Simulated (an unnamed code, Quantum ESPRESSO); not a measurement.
# Complex bands of LiBr, rock salt type, lattice constant set to 5.675 Å, part 2 of 3

How good a tunnel barrier is LiBr, rock salt type, lattice constant set to 5.675 Å?

Quantum ESPRESSO 7.5; plane-wave DFT, PBE, GBRV ultrasoft pseudopotentials; cross-check by the unnamed code with PAW datasets.

So far. Step 2 (SCF with pw.x): The run needed 8 iterations to bring the estimated error under 1e-09 Ry.

The structure was built from a prototype and need not be the compound's stable phase.

## Step 3: Complex bands with pwcond.x

Level of this step: complex band structure by pwcond; plane-wave DFT, PBE, GBRV ultrasoft pseudopotentials (Quantum ESPRESSO).

ikind = 0 solves one period of the crystal for all kz, real and complex, at each energy and k across. ewind and epsproj trim the two-dimensional plane-wave basis; nz1 sets the subslabs.

Contents of cbs.in:

```
&inputcond
  outdir = './out'
  prefixl = 'scf'
  band_file = 'cbs'
  ikind = 0
  ewind = 4.0
  epsproj = 1e-05
  nz1 = 7
  energy0 = 6.9
  denergy = -0.23
/
4
  0.00000000 0.00000000 1.00000000
  0.50000000 0.00000000 1.00000000
  0.50000000 0.50000000 1.00000000
  0.25000000 0.00000000 1.00000000
40
```

Started as:

```sh
OMP_NUM_THREADS=1 mpirun -n 2 pwcond.x -in cbs.in > cbs.out
```

The log of the run:

```text
[banner, memory and clock lines left out]
Program PWCOND v.7.5 starts

          URL

     ./out/scf.save/

     IMPORTANT: XC functional enforced from input :
     Exchange-correlation= PBE
                           (   1   4   3   4   0   0   0)
     Any further DFT definition will be discarded
     Please, verify this is what you really want

     Reading collected, re-writing distributed wavefunctions

===== INPUT FILE containing the left lead =====

     GEOMETRY:

     lattice parameter (alat)  =       7.5832  a.u.
     the volume                =     616.6862 (a.u.)^3
     the cross section         =      57.5042 (a.u.)^2
     l of the unit cell        =       1.4142 (alat)
     number of atoms/cell      =            4
     number of atomic types    =            2

     crystal axes: (cart. coord. in units of alat)
               a(1) = (  1.0000  0.0000  0.0000 )
               a(2) = (  0.0000  1.0000  0.0000 )
               a(3) = (  0.0000  0.0000  1.4142 )

   Cartesian axes

     site n.     atom                  positions (alat units)
          1        Li     tau(  1)=(  0.0000  0.0000  1.4142  )
          2        Br     tau(  2)=(  0.5000  0.5000  1.4142  )
          3        Li     tau(  3)=(  0.5000  0.5000  0.7071  )
          4        Br     tau(  4)=(  0.0000  0.0000  0.7071  )

     nr1s                      =           32
     nr2s                      =           32
     nr3s                      =           45
     nr1sx                     =           32
     nr2sx                     =           32
     nr3sx                     =           45
     nr1                       =           36
     nr2                       =           36
     nr3                       =           50
     nr1x                      =           36
     nr2x                      =           36
     nr3x                      =           50

 _______________________________
  Radii of nonlocal spheres:

     type       ibeta     ang. mom.          radius (alat units)
       Li         1         0                    0.2659
       Li         2         0                    0.2659
       Li         3         0                    0.2659
       Li         4         1                    0.2659
       Li         5         1                    0.2659
       Br         1         0                    0.2653
       Br         2         0                    0.2653
       Br         3         1                    0.2653
       Br         4         1                    0.2653
       Br         5         2                    0.2653
       Br         6         2                    0.2653
----- General information -----

----- Complex band structure calculation -----

     nrx                       =           32
     nry                       =           32
     nz1                       =            7

     energy0               =         6.9E+00
     denergy               =        -2.3E-01
     nenergy               =         40
     ecut2d                =         4.0E+01
     ewind                 =         4.0E+00
     epsproj               =         1.0E-05

     number of k_|| points=    4
                       cryst. coord.
        k(    1) = (   0.0000000   0.0000000), wk =   0.2500000
        k(    2) = (   0.5000000   0.0000000), wk =   0.2500000
        k(    3) = (   0.5000000   0.5000000), wk =   0.2500000
        k(    4) = (   0.2500000   0.0000000), wk =   0.2500000
----- Information about left lead -----

     nocros                   =           27
     noins                    =           27
     norb                     =           81
     norbf                    =           81
     nrz                      =           45

      iorb      type   ibeta   ang. mom.   m       position (alat)
        1        1       1        0        1   taunew(   1)=(  0.0000  0.0000  0.0000)
        2        1       2        0        1   taunew(   2)=(  0.0000  0.0000  0.0000)
        3        1       3        0        1   taunew(   3)=(  0.0000  0.0000  0.0000)
        4        1       4        1        1   taunew(   4)=(  0.0000  0.0000  0.0000)
        5        1       4        1        2   taunew(   5)=(  0.0000  0.0000  0.0000)
        6        1       4        1        3   taunew(   6)=(  0.0000  0.0000  0.0000)
        7        1       5        1        1   taunew(   7)=(  0.0000  0.0000  0.0000)
        8        1       5        1        2   taunew(   8)=(  0.0000  0.0000  0.0000)
        9        1       5        1        3   taunew(   9)=(  0.0000  0.0000  0.0000)
       10        2       1        0        1   taunew(  10)=(  0.5000  0.5000  0.0000)
       11        2       2        0        1   taunew(  11)=(  0.5000  0.5000  0.0000)
       12        2       3        1        1   taunew(  12)=(  0.5000  0.5000  0.0000)
       13        2       3        1        2   taunew(  13)=(  0.5000  0.5000  0.0000)
       14        2       3        1        3   taunew(  14)=(  0.5000  0.5000  0.0000)
       15        2       4        1        1   taunew(  15)=(  0.5000  0.5000  0.0000)
       16        2       4        1        2   taunew(  16)=(  0.5000  0.5000  0.0000)
       17        2       4        1        3   taunew(  17)=(  0.5000  0.5000  0.0000)
       18        2       5        2        1   taunew(  18)=(  0.5000  0.5000  0.0000)
       19        2       5        2        2   taunew(  19)=(  0.5000  0.5000  0.0000)
       20        2       5        2        3   taunew(  20)=(  0.5000  0.5000  0.0000)
       21        2       5        2        4   taunew(  21)=(  0.5000  0.5000  0.0000)
       22        2       5        2        5   taunew(  22)=(  0.5000  0.5000  0.0000)
       23        2       6        2        1   taunew(  23)=(  0.5000  0.5000  0.0000)
       24        2       6        2        2   taunew(  24)=(  0.5000  0.5000  0.0000)
       25        2       6        2        3   taunew(  25)=(  0.5000  0.5000  0.0000)
       26        2       6        2        4   taunew(  26)=(  0.5000  0.5000  0.0000)
       27        2       6        2        5   taunew(  27)=(  0.5000  0.5000  0.0000)
       28        1       1        0        1   taunew(  28)=(  0.5000  0.5000  0.7071)
       29        1       2        0        1   taunew(  29)=(  0.5000  0.5000  0.7071)
       30        1       3        0        1   taunew(  30)=(  0.5000  0.5000  0.7071)
       31        1       4        1        1   taunew(  31)=(  0.5000  0.5000  0.7071)
       32        1       4        1        2   taunew(  32)=(  0.5000  0.5000  0.7071)
       33        1       4        1        3   taunew(  33)=(  0.5000  0.5000  0.7071)
       34        1       5        1        1   taunew(  34)=(  0.5000  0.5000  0.7071)
       35        1       5        1        2   taunew(  35)=(  0.5000  0.5000  0.7071)
       36        1       5        1        3   taunew(  36)=(  0.5000  0.5000  0.7071)
       37        2       1        0        1   taunew(  37)=(  0.0000  0.0000  0.7071)
       38        2       2        0        1   taunew(  38)=(  0.0000  0.0000  0.7071)
       39        2       3        1        1   taunew(  39)=(  0.0000  0.0000  0.7071)
       40        2       3        1        2   taunew(  40)=(  0.0000  0.0000  0.7071)
       41        2       3        1        3   taunew(  41)=(  0.0000  0.0000  0.7071)
       42        2       4        1        1   taunew(  42)=(  0.0000  0.0000  0.7071)
       43        2       4        1        2   taunew(  43)=(  0.0000  0.0000  0.7071)
       44        2       4        1        3   taunew(  44)=(  0.0000  0.0000  0.7071)
       45        2       5        2        1   taunew(  45)=(  0.0000  0.0000  0.7071)
       46        2       5        2        2   taunew(  46)=(  0.0000  0.0000  0.7071)
       47        2       5        2        3   taunew(  47)=(  0.0000  0.0000  0.7071)
       48        2       5        2        4   taunew(  48)=(  0.0000  0.0000  0.7071)
       49        2       5        2        5   taunew(  49)=(  0.0000  0.0000  0.7071)
       50        2       6        2        1   taunew(  50)=(  0.0000  0.0000  0.7071)
       51        2       6        2        2   taunew(  51)=(  0.0000  0.0000  0.7071)
       52        2       6        2        3   taunew(  52)=(  0.0000  0.0000  0.7071)
       53        2       6        2        4   taunew(  53)=(  0.0000  0.0000  0.7071)
       54        2       6        2        5   taunew(  54)=(  0.0000  0.0000  0.7071)
       55        1       1        0        1   taunew(  55)=(  0.0000  0.0000  1.4142)
       56        1       2        0        1   taunew(  56)=(  0.0000  0.0000  1.4142)
       57        1       3        0        1   taunew(  57)=(  0.0000  0.0000  1.4142)
       58        1       4        1        1   taunew(  58)=(  0.0000  0.0000  1.4142)
       59        1       4        1        2   taunew(  59)=(  0.0000  0.0000  1.4142)
       60        1       4        1        3   taunew(  60)=(  0.0000  0.0000  1.4142)
       61        1       5        1        1   taunew(  61)=(  0.0000  0.0000  1.4142)
       62        1       5        1        2   taunew(  62)=(  0.0000  0.0000  1.4142)
       63        1       5        1        3   taunew(  63)=(  0.0000  0.0000  1.4142)
       64        2       1        0        1   taunew(  64)=(  0.5000  0.5000  1.4142)
       65        2       2        0        1   taunew(  65)=(  0.5000  0.5000  1.4142)
       66        2       3        1        1   taunew(  66)=(  0.5000  0.5000  1.4142)
       67        2       3        1        2   taunew(  67)=(  0.5000  0.5000  1.4142)
       68        2       3        1        3   taunew(  68)=(  0.5000  0.5000  1.4142)
       69        2       4        1        1   taunew(  69)=(  0.5000  0.5000  1.4142)
       70        2       4        1        2   taunew(  70)=(  0.5000  0.5000  1.4142)
       71        2       4        1        3   taunew(  71)=(  0.5000  0.5000  1.4142)
       72        2       5        2        1   taunew(  72)=(  0.5000  0.5000  1.4142)
       73        2       5        2        2   taunew(  73)=(  0.5000  0.5000  1.4142)
       74        2       5        2        3   taunew(  74)=(  0.5000  0.5000  1.4142)
       75        2       5        2        4   taunew(  75)=(  0.5000  0.5000  1.4142)
       76        2       5        2        5   taunew(  76)=(  0.5000  0.5000  1.4142)
       77        2       6        2        1   taunew(  77)=(  0.5000  0.5000  1.4142)
       78        2       6        2        2   taunew(  78)=(  0.5000  0.5000  1.4142)
       79        2       6        2        3   taunew(  79)=(  0.5000  0.5000  1.4142)
       80        2       6        2        4   taunew(  80)=(  0.5000  0.5000  1.4142)
       81        2       6        2        5   taunew(  81)=(  0.5000  0.5000  1.4142)
 ngper, shell number =          185          28
 ngper, n2d =          185         109
---  E-Ef =    6.9000000  k =    0.0000000   0.0000000
---  ie =          1  ik =          1
 Nchannels of the left tip =            0
 Right moving states:
   k1(2pi/a)   k2(2pi/a)   E-Ef (eV)
 Left moving states:
   k1(2pi/a)   k2(2pi/a)   E-Ef (eV)

---  E-Ef =    6.6700000  k =    0.0000000   0.0000000
---  ie =          2  ik =          1
 Nchannels of the left tip =            2
 Right moving states:
   k1(2pi/a)   k2(2pi/a)   E-Ef (eV)
   0.3684923  -0.0000000   6.6700000
   0.4891029  -0.0000000   6.6700000
 Left moving states:
   k1(2pi/a)   k2(2pi/a)   E-Ef (eV)
  -0.3684923  -0.0000000   6.6700000
  -0.4891029   0.0000000   6.6700000
[... further energies and points left out ...]
---  E-Ef =   -1.8400000  k =    0.2500000   0.0000000
---  ie =         39  ik =          4
 Nchannels of the left tip =            1
 Right moving states:
   k1(2pi/a)   k2(2pi/a)   E-Ef (eV)
  -0.4173591   0.0000000  -1.8400000
 Left moving states:
   k1(2pi/a)   k2(2pi/a)   E-Ef (eV)
   0.4173591   0.0000000  -1.8400000

---  E-Ef =   -2.0700000  k =    0.2500000   0.0000000
---  ie =         40  ik =          4
 Nchannels of the left tip =            1
 Right moving states:
   k1(2pi/a)   k2(2pi/a)   E-Ef (eV)
   0.4359601   0.0000000  -2.0700000
 Left moving states:
   k1(2pi/a)   k2(2pi/a)   E-Ef (eV)
  -0.4359601  -0.0000000  -2.0700000

Note: The following floating-point exceptions are signalling: IEEE_UNDERFLOW_FLAG
Note: The following floating-point exceptions are signalling: IEEE_UNDERFLOW_FLAG
```

Numbers from this step:

```
peak of the smallest κ at the zone centre : 0.357 Å⁻¹
energy of the peak at the zone centre     : 2.07 eV
peak of the smallest κ at (1/2, 0)        : 0.4 Å⁻¹
peak of the smallest κ at (1/2, 1/2)      : 0.542 Å⁻¹
peak of the smallest κ at (1/4, 0)        : 0.45 Å⁻¹
```

K across = (0, 0) in the cell's reciprocal vectors; values within 0.0025 1/Å of each other count once, columns are sorted by size at each energy, a dash where no further value was kept. Table of Im kz of the slowest decaying states by energy, zero at the highest filled level of the SCF mesh:

```tsv
energy (eV)	decay 1 (Å⁻¹)	decay 2 (Å⁻¹)	decay 3 (Å⁻¹)
-2.07	0.733	1.43	1.59
-1.84	0.662	1.41	1.57
-1.38	0.472	1.38	1.53
-1.15	0.32	1.36	1.51
-0.92	1.35	1.49	1.68
-0.46	1.32	1.45	1.65
-0.23	1.30	1.43	1.63
0.00	0.028	0.044	1.29
0.46	0.235	0.413	1.25
0.69	0.275	0.485	1.24
0.92	0.304	0.539	1.22
1.38	0.34	0.617	1.19
1.61	0.35	0.647	1.18
1.84	0.356	0.671	1.16
2.30	0.355	0.71	1.13
2.53	0.349	0.726	1.11
2.99	0.327	0.751	1.08
3.22	0.311	0.761	1.05
3.45	0.29	0.77	0.986
3.91	0.232	0.786	0.82
4.14	0.19	0.759	0.793
4.37	0.131	0.701	0.799
4.83	0.586	0.814	0.817
5.06	0.526	0.778	0.823
5.29	0.461	0.737	0.836
5.75	0.3	0.645	0.891
5.98	0.173	0.594	0.873
6.21	0.538	0.855	1.26
6.67	0.402	0.816	1.26
6.90	0.068	0.312	0.795
```

K across = (0, 0) in the cell's reciprocal vectors. The Re kz of states that move upwards by energy, zero at the highest filled level of the SCF mesh:

```tsv
energy (eV)	channel 1 (Å⁻¹)	channel 2 (Å⁻¹)	channel 3 (Å⁻¹)
-2.07	0.323	-	-
-1.84	0.411	-	-
-1.61	0.487	-	-
-1.38	-0.549	-	-
-1.15	-0.481	-	-
-0.92	-0.413	0.172	0.172
-0.69	-0.344	0.424	0.424
-0.46	-0.508	-0.508	-0.270
-0.23	-0.334	-0.334	-0.183
0.00	-	-	-
0.46	-	-	-
0.69	-	-	-
0.92	-	-	-
1.15	-	-	-
1.38	-	-	-
1.61	-	-	-
1.84	-	-	-
2.07	-	-	-
2.30	-	-	-
2.53	-	-	-
2.76	-	-	-
2.99	-	-	-
3.22	-	-	-
3.45	-	-	-
3.68	-	-	-
3.91	-	-	-
4.14	-	-	-
4.37	-	-	-
4.83	0.161	-	-
5.06	0.223	-	-
5.29	0.274	-	-
5.52	0.320	-	-
5.75	0.363	-	-
5.98	0.404	-	-
6.21	0.174	0.445	-
6.44	0.305	0.488	-
6.67	0.408	0.542	-
6.90	-	-	-
```

K across = (1/2, 0) in the cell's reciprocal vectors; values within 0.0025 1/Å of each other count once, columns are sorted by size at each energy, a dash where no further value was kept. Table of Im kz of the slowest decaying states by energy, zero at the highest filled level of the SCF mesh:

```tsv
energy (eV)	decay 1 (Å⁻¹)	decay 2 (Å⁻¹)	decay 3 (Å⁻¹)
-2.07	1.17	1.43	2.14
-1.84	0.071	1.13	1.42
-1.38	0.087	1.03	1.40
-1.15	0.979	1.39	2.08
-0.92	0.911	1.38	2.06
-0.46	0.68	1.35	2.03
-0.23	1.34	2.02	-
0.00	0.176	0.655	1.33
0.46	0.284	0.809	1.30
0.69	0.315	0.841	1.29
0.92	0.34	0.862	1.28
1.38	0.373	0.882	1.25
1.61	0.384	0.886	1.24
1.84	0.392	0.887	1.22
2.30	0.399	0.882	1.19
2.53	0.4	0.876	1.18
2.99	0.393	0.86	1.15
3.22	0.387	0.85	1.13
3.45	0.378	0.838	1.12
3.91	0.353	0.811	1.09
4.14	0.337	0.796	1.07
4.37	0.316	0.78	1.06
4.83	0.261	0.744	1.02
5.06	0.223	0.723	1.01
5.29	0.169	0.702	0.994
5.75	0.654	0.964	1.56
5.98	0.627	0.95	1.54
6.21	0.598	0.937	1.51
6.67	0.532	0.917	1.46
6.90	0.099	0.493	0.914
```

K across = (1/2, 1/2) in the cell's reciprocal vectors; values within 0.0025 1/Å of each other count once, columns are sorted by size at each energy, a dash where no further value was kept. Table of Im kz of the slowest decaying states by energy, zero at the highest filled level of the SCF mesh:

```tsv
energy (eV)	decay 1 (Å⁻¹)	decay 2 (Å⁻¹)	decay 3 (Å⁻¹)
-2.07	1.37	1.92	-
-1.61	1.30	1.89	-
-1.15	0.786	1.54	1.86
-0.69	0.248	0.75	1.61
-0.46	0.322	0.807	1.63
0.00	0.412	0.838	1.65
0.46	0.467	0.834	1.67
0.92	0.503	0.817	1.67
1.38	0.525	0.792	1.67
1.84	0.537	0.761	1.63
2.30	0.542	0.726	1.59
2.53	0.542	0.707	1.57
2.99	0.537	0.665	1.53
3.45	0.527	0.618	1.49
3.91	0.512	0.566	1.45
4.37	0.49	0.506	1.40
4.83	0.436	0.463	1.36
5.29	0.35	0.429	1.31
5.52	0.297	0.408	1.28
5.98	0.134	0.359	1.23
6.44	0.295	1.18	1.52
6.90	0.199	1.13	1.50
```

K across = (1/4, 0) in the cell's reciprocal vectors; values within 0.0025 1/Å of each other count once, columns are sorted by size at each energy, a dash where no further value was kept. Table of Im kz of the slowest decaying states by energy, zero at the highest filled level of the SCF mesh:

```tsv
energy (eV)	decay 1 (Å⁻¹)	decay 2 (Å⁻¹)	decay 3 (Å⁻¹)
-2.07	0.123	0.848	1.44
-1.84	0.151	0.786	1.42
-1.38	0.629	1.4	1.47
-1.15	0.52	1.39	1.45
-0.92	0.078	0.363	1.38
-0.46	0.1	1.35	1.37
-0.23	1.34	1.35	1.62
0.00	0.082	0.147	1.32
0.46	0.297	0.505	1.26
0.69	0.337	0.595	1.23
0.92	0.367	0.668	1.19
1.38	0.409	0.793	1.10
1.61	0.424	0.866	1.04
1.84	0.434	0.952	1.22
2.30	0.447	0.947	1.19
2.53	0.45	0.942	1.17
2.99	0.448	0.927	1.14
3.22	0.444	0.918	1.12
3.45	0.438	0.908	1.11
3.91	0.417	0.884	1.08
4.14	0.403	0.871	1.07
4.37	0.386	0.856	1.07
4.83	0.339	0.825	0.838
5.06	0.306	0.761	0.807
5.29	0.26	0.689	0.789
5.75	0.153	0.542	0.749
5.98	0.262	0.46	0.727
6.21	0.301	0.361	0.703
6.67	0.336	0.652	0.884
6.90	0.122	0.342	0.624
```

(Continued in part 3 of 3.)

[Logs are printed without paths, hosts, clocks, repeated set-up lines and the standing remarks that a program may print on its own settings, such as how far it seeks lower states.]

[Hosts, paths, dates, database ids (printed as entryN), source tags and the programs' standing remarks are cut or masked in the printed files.]

[Maps of the electrostatic potential energy from the unnamed code leave out the sawtooth potential of an applied field or a dipole correction, so their vacuum need not be flat; planar profiles and work functions include it.]
